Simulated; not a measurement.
# Te2Pb (model cell, started as rutile): phonon inputs changed

Aim: a phonon run on Te2Pb (model cell, started as rutile) at the usual settings, then tests of other inputs against it.

Calculated with an electronic-structure code; DFT PBEsol, scalar-relativistic, plane waves, PAW.

The structure was built from a prototype and need not be the compound's stable phase.

## Step 1: The structure

The structure is tetragonal, space group P4_2/mnm (No. 136). Conventional cell: a = 6.284 Å, b = 6.284 Å, c = 5.731 Å, α = 90.00°, β = 90.00°, γ = 90.00°. Pb has 6 Te at 3.01 to 3.20 Å nearest. Nearest to Te lie 1 Te at 2.86 Å and 3 Pb at 3.01 to 3.20 Å. Farther neighbours and most contacts between anions are not listed.

## Step 2: Modes at Γ

The cell comes from relaxations at this level that are not shown. The zone centre is the only wavevector solved here; it holds the modes that light can see, as far as symmetry allows. No field response is asked, since the mesh shows no gap.

Input file input.yaml:

```yaml
crystal:
  lattice:
    - [6.2837440113, 0.0, 0.0]
    - [0.0, 6.2837440113, 0.0]
    - [0.0, 0.0, 5.7309201388]
  atoms:
    - { symbol: Pb, position: [0.0, 0.0, 0.0] }
    - { symbol: Pb, position: [0.5, 0.5, 0.5] }
    - { symbol: Te, position: [0.3391187516, 0.3391187516, 0.0] }
    - { symbol: Te, position: [0.6608812484, 0.6608812484, 0.0] }
    - { symbol: Te, position: [0.8391187516, 0.1608812484, 0.5] }
    - { symbol: Te, position: [0.1608812484, 0.8391187516, 0.5] }
kpoints:
  mp_grid: { grid: [6, 6, 8] }
hamiltonian:
  xc: pbesol
scf:
  occupations: { method: methfessel_paxton, width: 0.2 }
output:
  eigenvalues: true
phonons:
  method: dfpt
```

The run is started by

```
> dft run input.yaml --threads 8 --pin off --max-ram 14336MiB --backend cpu --events-out ev --progress --plain --runs-dir out
```

Numbers of over 12 decimals in the logs are rounded to 6 here.

The log of the run:

```text
zone centre: on kpoints.mp_grid the ground state, and the responses unless they are solved on pairs of k-points, stand on 100 of the mesh's 288 k-points, reduced under 2 symmetry operations, with k and −k counted as one. Each operation leaves every solved displacement unchanged or reverses it
Engine: dft, aarch64-unknown-linux-gnu
Pseudopotentials: kind: paw
Pseudopotential: Pb, paw, valence charge 14, recommended cutoff 420 eV (normal), Pb.paw
Pseudopotential: Te, paw, valence charge 16, recommended cutoff 420 eV (normal), Te.paw
Functional definition: PBEsol
  exchange = pbesol_x
  correlation = pbesol_c
Crystal: 6 atoms, lattice volume = 226.288 Å³
Basis set: ecut = 420 eV, 4431 PW (Γ), exchange–correlation on 96×96×80 points (8 copies of the dense FFT grid, shifted against one another)
Bands: 56, of which v1, the nominal top of the filled ones, is band 46 counted from 1 (45 counted from 0)
Symmetry: 16 space group operations
k-points: 100 of 288 (irreducible under 2 space group operations, time reversal used)
Non-local potential: Pb, projectors of the file, l = 0: 2, l = 1: 2, l = 2: 2, l = 3: 2
Non-local potential: Te, projectors of the file, l = 0: 2, l = 1: 2, l = 2: 2, l = 3: 2
PAW form: soft (Blöchl's): semilocal exchange-correlation on the pseudo side does not see the compensation charge
PAW frozen core: Pb, regenerated for the run's functional, and the local potential with it (the file was generated under x = pbe(κ = 0.804, μ = 0.219515), c = pbe(β = 0.066725))
PAW frozen core: Te, regenerated for the run's functional, and the local potential with it (the file was generated under x = pbe(κ = 0.804, μ = 0.219515), c = pbe(β = 0.066725))
PAW one-centre angular grid: Pb, 590 points (default); XC on 64 Gauss nodes
PAW one-centre angular grid: Te, 590 points (default); XC on 64 Gauss nodes
Initial density: superposition of atomic densities (neutral atoms: chi_scale 0, normalization atom), corrected by the library's trained network
Initial wavefunctions: pseudopotential atomic-orbital guess
Functional: x = pbesol(κ = 0.804, μ = 0.123457), c = pbesol(β = 0.046)
SCF iter   1: F=—  HF=-51114.925583 eV  |F-HF|=—  |Δ(HF+E_count)|=         —  Δρ=2.47e-3  dr2=2.61e-2  ethr=1.77e-3  ⟨swp⟩=7.7  Hψ=23162  notcnv=0
preconditioner: auto → LDOS  [metal: Δε(μ)=0.022 eV  Ē_g=12.902 eV  σ=0.200 eV  W_gap=0.09  n_scr=48 (ndim 8)  ℏωp=17.8 eV  f_vac=0.043  D(μ)=7.25/eV (n_scr^D=48)  β→1.0]
SCF iter   2: F=—  HF=-51114.919351 eV  |F-HF|=—  |Δ(HF+E_count)|=   6.23e-3  S|Δr|=    0.00e0  Δρ=1.71e-3  dr2=9.45e-3  ethr=2.84e-5  ⟨swp⟩=2.0  Hψ=11152  notcnv=0
SCF iter   3: F=—  HF=-51114.916894 eV  |F-HF|=—  |Δ(HF+E_count)|=   2.46e-3  S|Δr|=    0.00e0  Δρ=6.23e-4  dr2=1.35e-3  ethr=1.03e-5  ⟨swp⟩=2.0  Hψ=9888  notcnv=0
SCF iter   4: F=—  HF=-51114.916552 eV  |F-HF|=—  |Δ(HF+E_count)|=   3.42e-4  S|Δr|=    0.00e0  Δρ=1.52e-4  dr2=1.07e-4  ethr=1.47e-6  ⟨swp⟩=2.0  Hψ=9888  notcnv=0
SCF iter   5: F=—  HF=-51114.916531 eV  |F-HF|=—  |Δ(HF+E_count)|=   2.15e-5  S|Δr|=    0.00e0  Δρ=4.57e-5  dr2=7.80e-6  ethr=1.17e-7  ⟨swp⟩=2.0  Hψ=6884  notcnv=0
SCF iter   6: F=—  HF=-51114.916494 eV  |F-HF|=—  |Δ(HF+E_count)|=   3.69e-5  S|Δr|=    0.00e0  Δρ=1.35e-5  dr2=5.04e-7  ethr=8.48e-9  ⟨swp⟩=3.0  Hψ=10377  notcnv=0
SCF iter   7: F=—  HF=-51114.916494 eV  |F-HF|=—  |Δ(HF+E_count)|=   1.08e-7  S|Δr|=    0.00e0  Δρ=3.20e-6  dr2=3.42e-8  ethr=5.48e-10  ⟨swp⟩=2.0  Hψ=9888  notcnv=0
SCF iter   8: F=—  HF=-51114.916494 eV  |F-HF|=—  |Δ(HF+E_count)|=   1.65e-8  S|Δr|=    0.00e0  Δρ=6.89e-7  dr2=1.48e-9  ethr=3.71e-11  ⟨swp⟩=2.0  Hψ=6847  notcnv=0
SCF iter   9: F=—  HF=-51114.916494 eV  |F-HF|=—  |Δ(HF+E_count)|=  2.18e-11  S|Δr|=    0.00e0  Δρ=2.99e-7  dr2=2.09e-10  ethr=1.61e-12  ⟨swp⟩=2.0  Hψ=7944  notcnv=0
SCF iter  10: F=-51114.916494 eV  HF=-51114.916494 eV  |F-HF|=1.46e-11  |Δ(HF+E_count)|=  3.64e-11  S|Δr|=    0.00e0  Δρ=4.87e-8  dr2=3.73e-12  ethr=1.00e-12  ⟨swp⟩=11.1  Hψ=35201  notcnv=0
SCF 1 converged in 10 iterations: F = -51114.916494 eV  dr2 = 3.73e-12
  greatest PAW one-centre occupation: 0.998 electrons in one spin orbital (limit 2), on the Te atom at site 5 (counted from 0), in its partial waves of l = 2
DFPT response loops at Γ: preconditioner auto → Kerker (q_TF=auto, 2.348 Å⁻¹) (partly filled bands, converged f_vac=0.029); β = 1.00, the filter's whole step (`scf.mixing.beta` (0.50) is not read by the response loops under this deck's `scf.mixing.preconditioner`; to damp them name `kerker` or `kerker_dos`, under which they read `scf.mixing.beta`, and type it under 1.00, their step now; both keys bind the ground state too); Broyden in place of MSR1
SCF converged after 10 iterations
Stability not checked: this state was not tested for a lower state beside it, because cold or Methfessel-Paxton smearing, or corrected tetrahedra, fill the levels in a way that the test cannot read (fill_not_monotonic; see scf.lower_state_search)
Free energy (F): -51114.916494 eV
Harris-Foulkes:  -51114.916494 eV  (|F-HF|=1.46e-11)
Internal energy: -51114.908362 eV  (E = F + TS)
E sigma→0 (E₀):  -51114.914461 eV
Entropy (-TS):   -0.008132 eV (-1.355 meV/atom)
Fermi energy:    6.831732 eV
--- Per-component energies (eV) ---
  E_band       = -1314.585157
  E_kinetic    = 1298.933475
  E_local      = -8381.487529  (includes V_loc(G=0)·N_el)
  E_nonlocal   = -526.948199
  E_hartree    = 4582.394310
  E_xc         = -929.604153
  E_vxc        = -679.451704  (∫ρ·V_xc dr)
  E_paw        = -38849.450146  (= ΣΔE_a)
  E_vpaw       = -2190.419104  (= ΣTr[D̂ρ^β])
  E_aug_tail   = -0.000602  (compensation charges beyond the density's cutoff)
  E_ewald      = -8310.369012
  E_core_change = 1.623494  (= ΣΔE_core)
  E_smearing   = -0.008132  (= −TS)
  E_closure    = 0.000000  (closes the sum)
  Σ components = -51114.916494   (vs F -51114.916494, Δ=0.00e0)
--- Band table (eV; the first three rows and the last of 100) ---
  k-point 0: bands = [... 42 lower, 5.0031, 6.1586, 6.1586, 6.5588, 6.5588, 6.9719, 7.9987, 7.9987, ... 6 higher]
  k-point 1: bands = [... 42 lower, 5.0553, 5.7123, 5.7123, 6.6771, 6.6771, 6.8537, 8.3549, 8.3549, ... 6 higher]
  k-point 2: bands = [... 42 lower, 5.2216, 5.2216, 5.5108, 6.4731, 6.4731, 6.5518, 9.0900, 9.2061, ... 6 higher]
  k-point 99: bands = [... 42 lower, 6.3343, 6.3343, 6.4303, 6.4303, 7.0256, 7.0256, 9.2349, 9.2349, ... 6 higher]
--- Phonons (Γ-DFPT): 4 representative perturbations + reference, on 100 of 288 k-points (Σ response iterations 12) ---
  k mesh reduced under 2 symmetry operations, with k and −k counted as one. Each operation leaves every solved displacement unchanged or reverses it
  ASR residual: 1.634e-4 → 0.000e0 eV/Å²; symmetrization residual: 4.799e-5 eV/Å²
  ASR residual per site (eV/Å²): 9.69e-5 9.69e-5 1.63e-4 1.63e-4 1.63e-4 1.63e-4
  Γ frequencies (cm⁻¹): -62.45 -57.05 -31.48 -31.48 -26.29 0.00 0.00 0.00 44.61 44.61 45.21 70.77 70.77 75.75 114.88 114.88 137.73 148.52
  non-analytic LO–TO correction: not included (Born effective charges unavailable; polar crystals: no LO–TO splitting at Γ)
```

The job ended after 1.8 min (8 threads of Arm Neoverse V2, shared host; peak memory 4.2 GiB; 13 min of CPU time).

This step gave:

- volume per atom: 37.71 Å³
- gap on the k-mesh: 0 eV
- sum-rule residual before enforcement: 1.63e-4 eV/Å²
- point group: 4/mmm
- highest optical mode at the zone centre (no LO-TO term): 148.5 cm⁻¹
- lowest optical zone-centre mode: -62.45 cm⁻¹

Patterns of degenerate modes are one choice out of their space. Modes at Γ, with each element's share of the kinetic energy (negative means imaginary):

| mode | frequency (cm⁻¹) | symmetry | Pb % | Te % |
| --- | --- | --- | --- | --- |
| 1 | -62.5 | A2g | 0 | 100 |
| 2 | -57.0 | B1g | 0 | 100 |
| 3 | -31.5 | Eu | 29 | 71 |
| 4 | -31.5 | Eu | 29 | 71 |
| 5 | -26.3 | B1u | 78 | 22 |
| 6 | 0.0 | acoustic | 45 | 55 |
| 7 | 0.0 | acoustic | 45 | 55 |
| 8 | 0.0 | acoustic | 45 | 55 |
| 9 | 44.6 | Eu | 79 | 21 |
| 10 | 44.6 | Eu | 79 | 21 |
| 11 | 45.2 | A2u | 55 | 45 |
| 12 | 70.8 | Eg | 0 | 100 |
| 13 | 70.8 | Eg | 0 | 100 |
| 14 | 75.8 | B1u | 22 | 78 |
| 15 | 114.9 | Eu | 48 | 52 |
| 16 | 114.9 | Eu | 48 | 52 |
| 17 | 137.7 | B2g | 0 | 100 |
| 18 | 148.5 | A1g | 0 | 100 |

Displacements in mode 1 (-62.5 cm⁻¹), the largest set to 1:
```
Pb1  0.00  0.00  0.00
Pb2  0.00  0.00  0.00
Te3 -1.00  1.00  0.00
Te4  1.00 -1.00  0.00
Te5  1.00  1.00  0.00
Te6 -1.00 -1.00  0.00
```

Displacements in mode 18 (148.5 cm⁻¹), the largest set to 1:
```
Pb1  0.00  0.00  0.00
Pb2  0.00  0.00  0.00
Te3 -1.00 -1.00  0.00
Te4  1.00  1.00  0.00
Te5 -1.00  1.00  0.00
Te6  1.00 -1.00  0.00
```

Before it was imposed, the acoustic sum rule was missed by 1.6e-4 eV/Å². Small misses are needed for a sound result but don't prove that mesh and cutoff are converged. The lowest optical mode is imaginary, 62.5i cm⁻¹, so the energy falls along it.

## Step 3: Test: the unrelaxed cell

The change under test: the unrelaxed cell. Away from rest the second derivatives are not those of a minimum. Against the base run the input also has a 2×2×2 q mesh and a cap on SCF iterations.

Input file input.yaml:

```yaml
crystal:
  lattice:
    - [6.95505, 0.0, 0.0]
    - [0.0, 6.95505, 0.0]
    - [0.0, 0.0, 4.48601]
  atoms:
    - { symbol: Pb, position: [0.0, 0.0, 0.0] }
    - { symbol: Pb, position: [0.5, 0.5, 0.5] }
    - { symbol: Te, position: [0.305, 0.305, 0.0] }
    - { symbol: Te, position: [0.695, 0.695, 0.0] }
    - { symbol: Te, position: [0.805, 0.195, 0.5] }
    - { symbol: Te, position: [0.195, 0.805, 0.5] }
kpoints:
  mp_grid: { grid: [6, 6, 8] }
hamiltonian:
  xc: pbesol
scf:
  occupations: { method: methfessel_paxton, width: 0.2 }
  max_iter: 90
output:
  eigenvalues: true
phonons:
  method: dfpt
  qmesh: [2, 2, 2]
  temperatures: { t_max: 1000, t_step: 50 }
  qpath:
    path:
      - [[0.0, 0.0, 0.0], [0.0, 0.5, 0.0], [0.5, 0.5, 0.0], [0.0, 0.0, 0.0], [0.0, 0.0, 0.5], [0.0, 0.5, 0.5], [0.5, 0.5, 0.5], [0.0, 0.0, 0.5]]
      - [[0.0, 0.5, 0.0], [0.0, 0.5, 0.5]]
      - [[0.5, 0.5, 0.0], [0.5, 0.5, 0.5]]
    npoints: 10
```

The log of the run:

```text
Warning: phonons: the dynamical matrix that this run interpolates holds no multipole term above the dipole-dipole one, and a site of this crystal is no centre of inversion, so its interpolated transverse optical and acoustic branches and sound speeds can stay off near Gamma, and the density of states and the thermodynamics with them. What a run solves at a wave vector of phonons.qpoints, Gamma apart, where the deck admits one, is free of this, and under fd what a larger phonons.supercell samples
[...]
Crystal: 6 atoms, lattice volume = 217.001 Å³
Basis set: ecut = 420 eV, 4251 PW (Γ), exchange–correlation on 96×96×60 points (8 copies of the dense FFT grid, shifted against one another)
Bands: 56, of which v1, the nominal top of the filled ones, is band 46 counted from 1 (45 counted from 0)
Symmetry: 16 space group operations
k-points: 50 of 288
[...]
SCF iter   1: F=—  HF=-51114.115165 eV  |F-HF|=—  |Δ(HF+E_count)|=         —  Δρ=2.51e-3  dr2=1.70e-2  ethr=1.77e-3  ⟨swp⟩=8.3  Hψ=12052  notcnv=0
[...]
SCF iter  10: F=-51114.109624 eV  HF=-51114.109624 eV  |F-HF|=1.46e-11  |Δ(HF+E_count)|=  2.91e-11  S|Δr|=    0.00e0  Δρ=3.29e-8  dr2=1.35e-12  ethr=1.00e-12  ⟨swp⟩=12.7  Hψ=15118  notcnv=0
SCF 1 converged in 10 iterations: F = -51114.109624 eV  dr2 = 1.35e-12
[...]
iter 1 solved again at ethr=1.40e-7 eV; its pass at ethr=3.10e-3 eV (dr2=1.29e-4 eV) is discarded
SCF iter   1: F=—  HF=-51114.109576 eV  |F-HF|=—  |Δ(HF+E_count)|=         —  Δρ=7.43e-7  dr2=6.86e-10  ethr=1.40e-7  ⟨swp⟩=4.0  Hψ=19379  notcnv=0
eigensolver tolerance schedule: the retry pair's looser diagonalisation over-reported the residual by 187480.08 of it (diagonalisation noise at an unbounded share of the residual, at the tolerance the schedule requests for it); recorded, not acted on — ethr = c·dr2/N_el stays at c = 1.0e-1
[...]
SCF iter   2: F=—  HF=-51114.109624 eV  |F-HF|=—  |Δ(HF+E_count)|=   4.80e-5  S|Δr|=    0.00e0  Δρ=1.12e-6  dr2=1.91e-9  ethr=1.00e-12  ⟨swp⟩=4.3  Hψ=9144  notcnv=0
[...]
SCF iter   6: F=-51114.109624 eV  HF=-51114.109624 eV  |F-HF|=7.28e-12  |Δ(HF+E_count)|=    0.00e0  S|Δr|=    0.00e0  Δρ=2.47e-8  dr2=6.88e-13  ethr=1.00e-12  ⟨swp⟩=5.2  Hψ=8253  notcnv=0
SCF 2 converged in 6 iterations: F = -51114.109624 eV  dr2 = 6.88e-13
[...]
phonons: the bands overlap, so this run is a metal and interpolates without the dipole-dipole term. If the crystal is really an insulator or semiconductor, its LO-TO splitting is missing
NSCF: frozen V_eff on 50 k-points
WARN: eigensolver did not converge (k=1): 1 band(s) unlocked after 20 sweeps at ethr=1.25e-12 eV (storage-precision floor; scheduled 1.00e-12 eV) (lowest unlocked band 55, counted from 0; max residual 2.61e-5 eV among the unlocked bands, 2.61e-5 eV over every band; other slots of this pass that fall short are told together in one closing line; warning suppressed until the next SCF loop or pass starts)
WARN: eigensolver did not converge in 4 slots of this pass, the one above among them; of largest residual over every band (k=1): 1 band(s) unlocked (lowest unlocked band 55, counted from 0; max residual 2.61e-5 eV among the unlocked bands, 2.61e-5 eV over every band); of lowest unlocked band (k=1): band 55
[...]
DFPT response loops at q = (0, 0, 0) (fractional): preconditioner auto → Kerker (q_TF=auto, 2.365 Å⁻¹) (partly filled bands, converged f_vac=0.068); β = 1.00, the filter's whole step (`scf.mixing.beta` (0.50) is not read by the response loops under this deck's `scf.mixing.preconditioner`; to damp them name `kerker` or `kerker_dos`, under which they read `scf.mixing.beta`, and type it under 1.00, their step now; both keys bind the ground state too); Broyden in place of MSR1
[...]
SCF converged after 10 iterations
[...]
Free energy (F): -51114.109624 eV
[...]
Internal energy: -51114.103496 eV  (E = F + TS)
E sigma→0 (E₀):  -51114.108092 eV
Entropy (-TS):   -0.006129 eV (-1.021 meV/atom)
Fermi energy:    7.175518 eV
[...]
--- Band table (eV; the first three rows and the last of 50) ---
  k-point 0: bands = [... 42 lower, 6.6761, 6.6761, 7.2251, 7.2251, 7.3618, 7.8202, 9.2548, 9.2548, ... 6 higher]
  k-point 1: bands = [... 42 lower, 5.9417, 6.9131, 7.2593, 7.2593, 7.6606, 7.8048, 9.9686, 9.9686, ... 6 higher]
  k-point 2: bands = [... 42 lower, 5.0366, 6.9824, 6.9824, 7.1853, 7.2252, 8.2515, 10.6679, 11.0606, ... 6 higher]
  k-point 49: bands = [... 42 lower, 6.6129, 6.6129, 6.7943, 6.7943, 7.1157, 7.1157, 11.1787, 11.1787, ... 6 higher]
--- Phonons (Γ-DFPT): 4 representative perturbations + reference (Σ response iterations 12) ---
  ASR residual: 1.514e-4 → 0.000e0 eV/Å²; symmetrization residual: 2.974e-5 eV/Å²
  ASR residual per site (eV/Å²): 1.51e-4 1.51e-4 1.31e-4 1.31e-4 1.31e-4 1.31e-4
[...]
--- Phonons (arbitrary-q DFPT): 6 irreducible q on the 2×2×2 mesh ---
  q = [0.0000, 0.0000, 0.0000] (star 1, of the zone-centre solve; hermiticity 1.02e-5, symmetrization 2.45e-11): -68.50 -68.50 -59.67 -39.85 -27.37 -0.00 -0.00 0.00 81.64 81.64 87.06 87.06 117.76 120.10 123.29 126.43 126.43 130.68
  q = [0.0000, 0.0000, -0.5000] (star 1, 4 solved perturbations in 330 linear systems a pass and spin channel, the states on 100 of 288 k-point pairs; hermiticity 9.58e-6, symmetrization 7.04e-12): -62.18 -62.18 -49.98 -49.98 -27.69 -27.69 45.22 45.22 62.06 62.06 86.21 86.21 113.74 113.74 122.74 122.74 139.11 139.11
  q = [0.0000, -0.5000, 0.0000] (star 2, 6 solved perturbations on 100 of 288 k-point pairs; hermiticity 9.95e-6, symmetrization 6.75e-7): -68.71 -68.71 -54.54 -54.54 -22.12 -22.12 46.85 46.85 51.39 51.39 86.52 86.52 125.71 125.71 125.99 125.99 131.64 131.64
[...]
sum rule: each row above includes the acoustic sum rule's correction from the zone centre's row sums; it moved no ω² by more than (0.53 cm⁻¹)²
  mesh force constants: q→R imaginary residual 1.12e-17; ASR residual 1.514e-4 → 0.000e0 eV/Å²; symmetrization residual 4.441e-15 eV/Å²
  interpolated dispersion: 93 rows × 18 modes
  density of states and harmonic sums: on the 10×10×14 q-mesh, interpolated from the force constants of a 2×2×2 supercell (no non-analytic term)
  largest difference from the sums on the solved wave vectors: F 2.14e-1 eV, S 2.66e-4 and C_V 5.37e-5 eV/K
  zero-point energy: 0.069759 eV/cell   skipped modes (ω ≤ 0): 1084, of them read as no rigid motion or as one in doubt: 1081 (6.395e0 modes/cell left out, lowest -71.64 cm⁻¹)   left out of the sums: 3.55e-1 of the cell's modes: C_V's classical limit lies that fraction below 3 k_B per atom; for a crystal, a wire or a layer, F and S can be off by more, and a phonons.interpolated_qmesh denser along its periods is the remedy for the sampling
```

Elapsed: 9.3 min, on 8 threads; peak memory 3.5 GiB; 71 min of CPU time.

The run finished. A setting was moved off its sound value on purpose, so it serves as a test and not as the result.

The fault put into the input: phonons at the unrelaxed input cell.

(Part 1 of 2 ends here.)

[Logs are printed without paths, hosts, clocks, repeated set-up lines and the standing remarks that a program may print on its own settings, such as how far it seeks lower states.]

[Hosts, paths, dates, database ids (printed as entryN), source tags and the programs' standing remarks are cut or masked in the printed files.]
